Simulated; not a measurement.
# What other settings do to the phonons of LuBH6 (built on the sites of a database entry of LaAlH6)

Wanted: the effect of changed and faulty phonon settings on LuBH6 (built on the sites of a database entry of LaAlH6).

Method: DFT PBEsol, scalar-relativistic, plane waves, PAW.

The structure was built from a prototype and need not be the compound's stable phase.

## 1. The starting structure

It takes space group R-3m (No. 166, trigonal). The conventional cell has a = 5.817 Å, b = 5.817 Å, c = 5.231 Å, α = 90.00°, β = 90.00°, γ = 120.00°. Nearest to Lu lie 12 H at 2.13 to 2.21 Å and 2 B at 2.62 Å. Nearest to B lie 6 H at 1.41 Å and 2 Lu at 2.62 Å. H has 1 B at 1.41 Å and 7 H at 1.99 to 2.21 Å and 2 Lu at 2.13 to 2.21 Å nearest. Farther neighbours are not listed.

## 2. Linear response at the zone centre

The cell comes from relaxations at this level that are not shown. The zone centre comes first: it holds the modes that light can see, as far as symmetry allows. No field response is asked, since the mesh shows no gap.

Input file input.yaml:

```yaml
crystal:
  lattice:
    - [2.9086897087, 1.6793343249, 1.7438125415]
    - [-2.9086897087, 1.6793343249, 1.7438125415]
    - [0.0, -3.358664034, 1.7438169867]
  atoms:
    - { symbol: Lu, position: [0.5, 0.5, 0.5] }
    - { symbol: B, position: [0.0, 0.0, 0.0] }
    - { symbol: H, position: [0.9288845314, 0.2703625164, 0.2703625164] }
    - { symbol: H, position: [0.2703625164, 0.9288845314, 0.2703625164] }
    - { symbol: H, position: [0.2703625164, 0.2703625164, 0.9288845314] }
    - { symbol: H, position: [0.0711154686, 0.7296374836, 0.7296374836] }
    - { symbol: H, position: [0.7296374836, 0.0711154686, 0.7296374836] }
    - { symbol: H, position: [0.7296374836, 0.7296374836, 0.0711154686] }
kpoints:
  mp_grid: { grid: [10, 10, 10] }
hamiltonian:
  xc: pbesol
scf:
  occupations: { method: methfessel_paxton, width: 0.15 }
output:
  eigenvalues: true
phonons:
  method: dfpt
```

Run with:

```sh
dft run input.yaml --threads 8 --pin off --max-ram 14336MiB --backend cpu --events-out ev --progress --plain --runs-dir out
```

Numbers of over 12 decimals in the logs are rounded to 6 here.

What it wrote:

```text
Engine: dft, aarch64-unknown-linux-gnu
Pseudopotentials: kind: paw
Pseudopotential: Lu, paw, valence charge 25, recommended cutoff 420 eV (normal), Lu.paw
Pseudopotential: B, paw, valence charge 3, recommended cutoff 420 eV (normal), B.paw
Pseudopotential: H, paw, valence charge 1, recommended cutoff 420 eV (normal), H.paw
Functional definition: PBEsol
  exchange = pbesol_x
  correlation = pbesol_c
Crystal: 8 atoms, lattice volume = 51.108 Å³
Basis set: ecut = 420 eV, 983 PW (Γ), exchange–correlation on 54×54×54 points (8 copies of the dense FFT grid, shifted against one another)
Bands: 25, of which v1, the nominal top of the filled ones, is band 17 counted from 1 (16 counted from 0)
Symmetry: 12 space group operations
k-points: 504 of 1000 (irreducible under 1 space group operation, time reversal used)
Non-local potential: Lu, projectors of the file, l = 0: 3, l = 1: 2, l = 2: 2, l = 3: 3
Non-local potential: B, projectors of the file, l = 0: 2, l = 1: 2, l = 2: 1
Non-local potential: H, projectors of the file, l = 0: 2, l = 1: 1
PAW form: soft (Blöchl's): semilocal exchange-correlation on the pseudo side does not see the compensation charge
PAW frozen core: Lu, regenerated for the run's functional, and the local potential with it (the file was generated under x = pbe(κ = 0.804, μ = 0.219515), c = pbe(β = 0.066725))
PAW frozen core: B, regenerated for the run's functional, and the local potential with it (the file was generated under x = pbe(κ = 0.804, μ = 0.219515), c = pbe(β = 0.066725))
PAW one-centre angular grid: Lu, 590 points (default); XC on 64 Gauss nodes
PAW one-centre angular grid: B, 110 points (default); XC on 64 Gauss nodes
PAW one-centre angular grid: H, 110 points (default); XC on 64 Gauss nodes
Initial density: superposition of atomic densities (neutral atoms: chi_scale 0, normalization atom), corrected by the library's trained network
Initial wavefunctions: pseudopotential atomic-orbital guess
Functional: x = pbesol(κ = 0.804, μ = 0.123457), c = pbesol(β = 0.046)
SCF iter   1: F=—  HF=-14858.753302 eV  |F-HF|=—  |Δ(HF+E_count)|=         —  Δρ=6.82e-3  dr2=3.33e-2  ethr=1.77e-3  ⟨swp⟩=5.6  Hψ=67780  notcnv=0  defer=3
preconditioner: auto → none  [insulator: Δε(μ)=0.129 eV  Ē_g=14.616 eV  σ=0.150 eV  W_gap=0.51  n_scr=12 (ndim 8)  ℏωp=29.4 eV  f_vac=0.000  D(μ)=0.23/eV (n_scr^D=0)  ε∞_Penn≈5.0]
SCF iter   2: F=—  HF=-14858.744221 eV  |F-HF|=—  |Δ(HF+E_count)|=   9.08e-3  S|Δr|=    0.00e0  Δρ=2.61e-3  dr2=4.51e-3  ethr=9.79e-5  ⟨swp⟩=2.4  Hψ=26813  notcnv=0  defer=448
SCF iter   3: F=—  HF=-14858.742887 eV  |F-HF|=—  |Δ(HF+E_count)|=   1.33e-3  S|Δr|=    0.00e0  Δρ=1.62e-3  dr2=6.03e-4  ethr=1.33e-5  ⟨swp⟩=2.9  Hψ=24333  notcnv=0  defer=448
SCF iter   4: F=—  HF=-14858.742806 eV  |F-HF|=—  |Δ(HF+E_count)|=   8.16e-5  S|Δr|=    0.00e0  Δρ=5.60e-4  dr2=9.90e-5  ethr=1.77e-6  ⟨swp⟩=2.7  Hψ=25081  notcnv=0  defer=448
SCF iter   5: F=—  HF=-14858.742773 eV  |F-HF|=—  |Δ(HF+E_count)|=   3.31e-5  S|Δr|=    0.00e0  Δρ=1.44e-4  dr2=4.20e-6  ethr=2.91e-7  ⟨swp⟩=2.0  Hψ=20175  notcnv=0  defer=448
SCF iter   6: F=—  HF=-14858.742776 eV  |F-HF|=—  |Δ(HF+E_count)|=   3.20e-6  S|Δr|=    0.00e0  Δρ=2.45e-5  dr2=1.09e-7  ethr=1.24e-8  ⟨swp⟩=2.1  Hψ=20177  notcnv=0  defer=448
SCF iter   7: F=—  HF=-14858.742776 eV  |F-HF|=—  |Δ(HF+E_count)|=   1.76e-7  S|Δr|=    0.00e0  Δρ=3.76e-6  dr2=2.54e-9  ethr=3.20e-10  ⟨swp⟩=2.2  Hψ=20196  notcnv=0  defer=448
SCF iter   8: F=—  HF=-14858.742776 eV  |F-HF|=—  |Δ(HF+E_count)|=   1.16e-9  S|Δr|=    0.00e0  Δρ=8.23e-7  dr2=9.26e-11  ethr=7.47e-12  ⟨swp⟩=2.2  Hψ=20241  notcnv=0  defer=448
SCF iter   9: F=-14858.742776 eV  HF=-14858.742776 eV  |F-HF|=3.64e-12  |Δ(HF+E_count)|=  5.09e-11  S|Δr|=    0.00e0  Δρ=4.36e-8  dr2=3.32e-13  ethr=1.00e-12  ⟨swp⟩=14.1  Hψ=94212  notcnv=0
SCF 1 converged in 9 iterations: F = -14858.742776 eV  dr2 = 3.32e-13
  greatest PAW one-centre occupation: 0.998 electrons in one spin orbital (limit 2), on the Lu atom at site 0 (counted from 0), in its partial waves of l = 0
DFPT response loops at Γ: preconditioner auto → Kerker (q_TF=auto, 2.549 Å⁻¹) (partly filled bands, converged f_vac=0.000); β = 1.00, the filter's whole step (`scf.mixing.beta` (0.50) is not read by the response loops under this deck's `scf.mixing.preconditioner`; to damp them name `kerker` or `kerker_dos`, under which they read `scf.mixing.beta`, and type it under 1.00, their step now; both keys bind the ground state too); Broyden in place of MSR1
SCF converged after 9 iterations
Stability not checked: this state was not tested for a lower state beside it, because cold or Methfessel-Paxton smearing, or corrected tetrahedra, fill the levels in a way that the test cannot read (fill_not_monotonic; see scf.lower_state_search)
Free energy (F): -14858.742776 eV
Harris-Foulkes:  -14858.742776 eV  (|F-HF|=3.64e-12)
Internal energy: -14858.742798 eV  (E = F + TS)
E sigma→0 (E₀):  -14858.742782 eV
Entropy (-TS):   0.000022 eV (0.003 meV/atom)
Fermi energy:    9.971526 eV
Step filling:    the computed levels leave a gap of 0.0239 eV = 0.2 smearing widths at the electron count; against every level under it full and every level over it empty, smearing changes F+E_penalty+E_count by -0.121 meV and its σ→0 estimate by -0.126 meV
--- Per-component energies (eV) ---
  E_band       = -66.799791
  E_kinetic    = 553.966343
  E_local      = -7480.313623  (includes V_loc(G=0)·N_el)
  E_nonlocal   = 600.131061
  E_hartree    = 3142.098282
  E_xc         = -304.447713
  E_vxc        = -368.733966  (∫ρ·V_xc dr)
  E_paw        = -7332.987699  (= ΣΔE_a)
  E_vpaw       = 343.960958  (= ΣTr[D̂ρ^β])
  E_aug_tail   = -0.007174  (compensation charges beyond the density's cutoff)
  E_ewald      = -4038.389155
  E_core_change = 1.206879  (= ΣΔE_core)
  E_smearing   = 0.000022  (= −TS)
  E_closure    = -0.000000  (closes the sum)
  Σ components = -14858.742776   (vs F -14858.742776, Δ=0.00e0)
--- Band table (eV; the first three rows and the last of 504) ---
  k-point 0: bands = [... 13 lower, 5.9283, 5.9283, 6.6804, 6.6804, 9.4880, 13.0288, 13.0288, 15.3088, ... 4 higher]
  k-point 1: bands = [... 13 lower, 5.7086, 5.7500, 7.0576, 7.1686, 9.7689, 12.9698, 13.1970, 15.5215, ... 4 higher]
  k-point 2: bands = [... 13 lower, 5.4380, 5.5573, 7.7947, 7.8776, 10.4264, 12.8520, 13.6612, 15.4406, ... 4 higher]
  k-point 503: bands = [... 13 lower, 5.2750, 5.3255, 6.6535, 6.6535, 13.7723, 14.2020, 14.2020, 15.0963, ... 4 higher]
--- Phonons (Γ-DFPT): 6 representative perturbations + reference, on 504 of 1000 k-points (Σ response iterations 23) ---
  k mesh reduced under 1 symmetry operation, with k and −k counted as one. Each operation leaves every solved perturbation unchanged. A smaller set is not used because it would not reduce the number of displacements times k-points to solve
  ASR residual: 1.423e-5 → 0.000e0 eV/Å²; symmetrization residual: 3.887e-4 eV/Å²
  ASR residual per site (eV/Å²): 1.01e-5 1.42e-5 8.72e-6 8.72e-6 9.24e-6 8.72e-6 8.72e-6 9.24e-6
  Γ frequencies (cm⁻¹): -56.34 0.00 0.00 0.00 219.25 219.25 440.55 607.57 617.82 617.82 837.70 872.75 872.75 1178.23 1178.23 1193.15 1193.15 1209.59 1209.59 1348.04 1348.04 1381.37 1456.60 1827.43
  non-analytic LO–TO correction: not included (Born effective charges unavailable; polar crystals: no LO–TO splitting at Γ)
```

The job ended after 74 s (8 threads of Arm Neoverse V1, shared host; peak memory 2 GiB).

Numbers from this step:

```yaml
volume_per_atom: 6.388 Å³
gap_on_the_k_mesh: 0 eV
sum_rule_residual_before_enforcement: 1.42e-5 eV/Å²
point_group: -3m
highest_optical_mode_at_the_zone_centre_no_lo_to_term: 1827 cm⁻¹
lowest_optical_zone_centre_mode: -56.34 cm⁻¹
```

Patterns of degenerate modes are one choice out of their space. Modes at Γ, with each element's share of the kinetic energy (negative means imaginary):

```csv
mode,frequency (cm⁻¹),symmetry,Lu %,B %,H %
1,-56.3,A2g,0,0,100
2,0.0,acoustic,91,6,3
3,0.0,acoustic,91,6,3
4,0.0,acoustic,91,6,3
5,219.2,Eu,9,58,33
6,219.2,Eu,9,58,33
7,440.6,A2u,8,84,8
8,607.6,A2u,1,8,91
9,617.8,Eu,0,35,65
10,617.8,Eu,0,35,65
11,837.7,A1u,0,0,100
12,872.8,Eg,0,0,100
13,872.8,Eg,0,0,100
14,1178.2,Eu,0,1,99
15,1178.2,Eu,0,1,99
16,1193.2,Eu,0,1,99
17,1193.2,Eu,0,1,99
18,1209.6,Eg,0,0,100
19,1209.6,Eg,0,0,100
20,1348.0,Eg,0,0,100
21,1348.0,Eg,0,0,100
22,1381.4,A1g,0,0,100
23,1456.6,A2u,0,2,98
24,1827.4,A1g,0,0,100
```

Displacements in mode 1 (-56.3 cm⁻¹), the largest set to 1:
```
Lu1  0.00  0.00  0.00
B2   0.00  0.00  0.00
H3  -0.50  0.87  0.00
H4  -0.50 -0.87  0.00
H5   1.00  0.00  0.00
H6   0.50 -0.87  0.00
H7   0.50  0.87  0.00
H8  -1.00  0.00  0.00
```

Displacements in mode 11 (837.7 cm⁻¹), the largest set to 1:
```
Lu1  0.00  0.00  0.00
B2   0.00  0.00  0.00
H3  -0.50  0.87  0.00
H4  -0.50 -0.87  0.00
H5   1.00  0.00  0.00
H6  -0.50  0.87  0.00
H7  -0.50 -0.87  0.00
H8   1.00  0.00  0.00
```

Before it was imposed, the acoustic sum rule was missed by 1.4e-5 eV/Å². Small misses are needed for a sound result but don't prove that mesh and cutoff are converged. The lowest optical mode is imaginary, 56.3i cm⁻¹, so the energy falls along it.

## 3. Response at finite wavevector

Stability and thermal properties need the whole zone. Linear response on a 2×2×2 q mesh gives force constants as far as a supercell of that size would.

input.yaml: that of step 2 with these lines changed.

```diff
@@ -24 +24,8 @@
   method: dfpt
+  qmesh: [2, 2, 2]
+  temperatures: { t_max: 1000, t_step: 50 }
+  qpath:
+    path:
+      - [[0.0, 0.0, 0.0], [0.5, 0.0, 0.0], [0.5, -0.5, 0.5], [0.34637803, -0.65362197, 0.34637803]]
+      - [[0.34637803, 0.34637803, 0.34637803], [0.0, 0.0, 0.0], [0.5, -0.5, 0.0]]
+    npoints: 10
```

What it wrote:

```text
Warning: phonons: the dynamical matrix that this run interpolates holds no multipole term above the dipole-dipole one, and a site of this crystal is no centre of inversion, so its interpolated transverse optical and acoustic branches and sound speeds can stay off near Gamma, and the density of states and the thermodynamics with them. What a run solves at a wave vector of phonons.qpoints, Gamma apart, where the deck admits one, is free of this, and under fd what a larger phonons.supercell samples
[...]
Crystal: 8 atoms, lattice volume = 51.108 Å³
Basis set: ecut = 420 eV, 983 PW (Γ), exchange–correlation on 54×54×54 points (8 copies of the dense FFT grid, shifted against one another)
Bands: 25, of which v1, the nominal top of the filled ones, is band 17 counted from 1 (16 counted from 0)
Symmetry: 12 space group operations
k-points: 116 of 1000
[...]
SCF iter   1: F=—  HF=-14858.753332 eV  |F-HF|=—  |Δ(HF+E_count)|=         —  Δρ=6.83e-3  dr2=3.33e-2  ethr=1.77e-3  ⟨swp⟩=5.7  Hψ=15598  notcnv=0  defer=1
[...]
SCF iter   9: F=-14858.742776 eV  HF=-14858.742776 eV  |F-HF|=0.00e0  |Δ(HF+E_count)|=  5.46e-11  S|Δr|=    0.00e0  Δρ=4.30e-8  dr2=3.20e-13  ethr=1.00e-12  ⟨swp⟩=14.0  Hψ=21501  notcnv=0
SCF 1 converged in 9 iterations: F = -14858.742776 eV  dr2 = 3.20e-13
[...]
iter 1 solved again at ethr=3.24e-8 eV; its pass at ethr=3.10e-3 eV (dr2=1.10e-5 eV) is discarded
SCF iter   1: F=—  HF=-14858.742776 eV  |F-HF|=—  |Δ(HF+E_count)|=         —  Δρ=7.21e-7  dr2=1.29e-10  ethr=3.24e-8  ⟨swp⟩=5.0  Hψ=26967  notcnv=0
eigensolver tolerance schedule: the retry pair's looser diagonalisation over-reported the residual by 85085.01 of it (diagonalisation noise at 7.95 of the residual, at the tolerance the schedule requests for it); recorded, not acted on — ethr = c·dr2/N_el stays at c = 1.0e-1
[...]
SCF iter   2: F=—  HF=-14858.742776 eV  |F-HF|=—  |Δ(HF+E_count)|=   3.34e-9  S|Δr|=    0.00e0  Δρ=3.80e-7  dr2=3.85e-11  ethr=1.00e-12  ⟨swp⟩=4.7  Hψ=9374  notcnv=0
[...]
SCF iter   4: F=-14858.742776 eV  HF=-14858.742776 eV  |F-HF|=5.46e-12  |Δ(HF+E_count)|=  1.82e-12  S|Δr|=    0.00e0  Δρ=1.66e-7  dr2=5.82e-12  ethr=1.00e-12  ⟨swp⟩=5.9  Hψ=11677  notcnv=0
SCF 2 converged in 4 iterations: F = -14858.742776 eV  dr2 = 5.82e-12
phonons: the bands overlap, so this run is a metal and interpolates without the dipole-dipole term. If the crystal is really an insulator or semiconductor, its LO-TO splitting is missing
NSCF: frozen V_eff on 116 k-points
WARN: eigensolver did not converge in 29 slots of this pass, the one above among them; of largest residual over every band (k=111): 1 band(s) unlocked (lowest unlocked band 24, counted from 0; max residual 1.10e-1 eV among the unlocked bands, 1.10e-1 eV over every band); of lowest unlocked band (k=1): band 24
[...]
DFPT response loops at q = (0, 0, 0) (fractional): preconditioner auto → Kerker (q_TF=auto, 2.549 Å⁻¹) (partly filled bands, converged f_vac=0.000); β = 1.00, the filter's whole step (`scf.mixing.beta` (0.50) is not read by the response loops under this deck's `scf.mixing.preconditioner`; to damp them name `kerker` or `kerker_dos`, under which they read `scf.mixing.beta`, and type it under 1.00, their step now; both keys bind the ground state too); Broyden in place of MSR1
[...]
SCF converged after 9 iterations
[...]
Free energy (F): -14858.742776 eV
[...]
Internal energy: -14858.742798 eV  (E = F + TS)
E sigma→0 (E₀):  -14858.742782 eV
Entropy (-TS):   0.000022 eV (0.003 meV/atom)
Fermi energy:    9.971526 eV
[...]
--- Band table (eV; the first three rows and the last of 116) ---
  k-point 0: bands = [... 13 lower, 5.9283, 5.9283, 6.6804, 6.6804, 9.4880, 13.0288, 13.0288, 15.3088, ... 4 higher]
  k-point 1: bands = [... 13 lower, 5.7086, 5.7500, 7.0576, 7.1686, 9.7689, 12.9698, 13.1970, 15.5215, ... 4 higher]
  k-point 2: bands = [... 13 lower, 5.4380, 5.5573, 7.7947, 7.8776, 10.4264, 12.8520, 13.6612, 15.4406, ... 4 higher]
  k-point 115: bands = [... 13 lower, 5.2750, 5.3255, 6.6535, 6.6535, 13.7723, 14.2020, 14.2020, 15.0963, ... 4 higher]
--- Phonons (Γ-DFPT): 6 representative perturbations + reference (Σ response iterations 21) ---
  ASR residual: 1.490e-5 → 0.000e0 eV/Å²; symmetrization residual: 1.480e-6 eV/Å²
[...]
--- Phonons (arbitrary-q DFPT): 4 irreducible q on the 2×2×2 mesh ---
  q = [0.0000, 0.0000, 0.0000] (star 1, of the zone-centre solve; hermiticity 1.22e-7, symmetrization 6.11e-8): -56.33 -0.00 0.00 0.00 219.25 219.25 440.55 607.57 617.82 617.82 837.70 872.75 872.75 1178.23 1178.23 1193.16 1193.16 1209.59 1209.59 1348.04 1348.04 1381.37 1456.60 1827.43
  q = [0.0000, 0.0000, -0.5000] (star 3, 12 solved perturbations in 4050 linear systems a pass and spin channel, the states on 504 of 1000 k-point pairs; hermiticity 3.74e-8, symmetrization 3.99e-13): 59.81 83.37 146.53 299.68 300.77 367.96 496.35 694.51 702.26 757.15 823.07 850.42 976.94 1080.68 1108.80 1163.19 1194.53 1260.90 1277.88 1299.37 1364.99 1431.21 1557.41 1776.81
  q = [0.0000, -0.5000, -0.5000] (star 3, 9 solved perturbations on 504 of 1000 k-point pairs; hermiticity 8.42e-8, symmetrization 3.34e-8): 15.15 80.78 85.54 292.59 399.15 464.82 503.57 676.13 723.20 790.23 849.89 870.82 929.92 1093.52 1174.40 1200.30 1214.39 1233.11 1258.66 1351.21 1365.40 1434.99 1503.23 1786.72
[...]
sum rule: each row above includes the acoustic sum rule's correction from the zone centre's row sums; it moved no ω² by more than (1.62 cm⁻¹)²
  mesh force constants: q→R imaginary residual 3.90e-17; ASR residual 1.490e-5 → 0.000e0 eV/Å²; symmetrization residual 7.994e-15 eV/Å²
  interpolated dispersion: 52 rows × 24 modes
  density of states and harmonic sums: on the 18×18×18 q-mesh, interpolated from the force constants of a 2×2×2 supercell (no non-analytic term)
  largest difference from the sums on the solved wave vectors: F 4.76e-2 eV, S 8.95e-5 and C_V 4.18e-5 eV/K
  zero-point energy: 1.309858 eV/cell   skipped modes (ω ≤ 0): 14, of them read as no rigid motion or as one in doubt: 11 (1.355e-2 modes/cell left out, lowest -56.33 cm⁻¹)   left out of the sums: 5.86e-4 of the cell's modes: C_V's classical limit lies that fraction below 3 k_B per atom; for a crystal, a wire or a layer, F and S can be off by more, and a phonons.interpolated_qmesh denser along its periods is the remedy for the sampling
```

Run time: 4.5 min. Hardware: 8 threads; peak memory 1.8 GiB; 34 min of CPU time.

Numbers from this step:

```
sum-rule residual before enforcement                    : 1.49e-5 eV/Å²
lowest frequency on the path                            : -56.33 cm⁻¹
highest frequency on the path or at a solved wavevector : 1840 cm⁻¹
lowest optical zone-centre mode                         : -56.33 cm⁻¹
lowest mode on the q mesh (acoustic modes at Γ apart)   : -56.33 cm⁻¹
```

Frequencies (cm⁻¹) solved at each irreducible wavevector; negative means imaginary. Frequencies by wavevector, by row:

```csv
q in reciprocal lattice units,star,mode 1,mode 2,mode 3,mode 4,mode 22,mode 23,mode 24
0 0 0,1,-56.3,0,0,0,1381,1457,1827
0 0 -0.5,3,59.8,83.4,146.5,299.7,1431,1557,1777
0 -0.5 -0.5,3,15.2,80.8,85.5,292.6,1435,1503,1787
-0.5 -0.5 -0.5,1,93.8,93.8,145.7,387.4,1363,1553,1791
```

Symmetry leaves 4 wavevectors to solve. The lowest mode among them, the acoustic zeros apart, lies at Γ and is imaginary, 56.3i cm⁻¹, so the energy falls along it.

[end of part 1 of 2]

[Logs are printed without paths, hosts, clocks, repeated set-up lines and the standing remarks that a program may print on its own settings, such as how far it seeks lower states.]

[Hosts, paths, dates, database ids (printed as entryN), source tags and the programs' standing remarks are cut or masked in the printed files.]
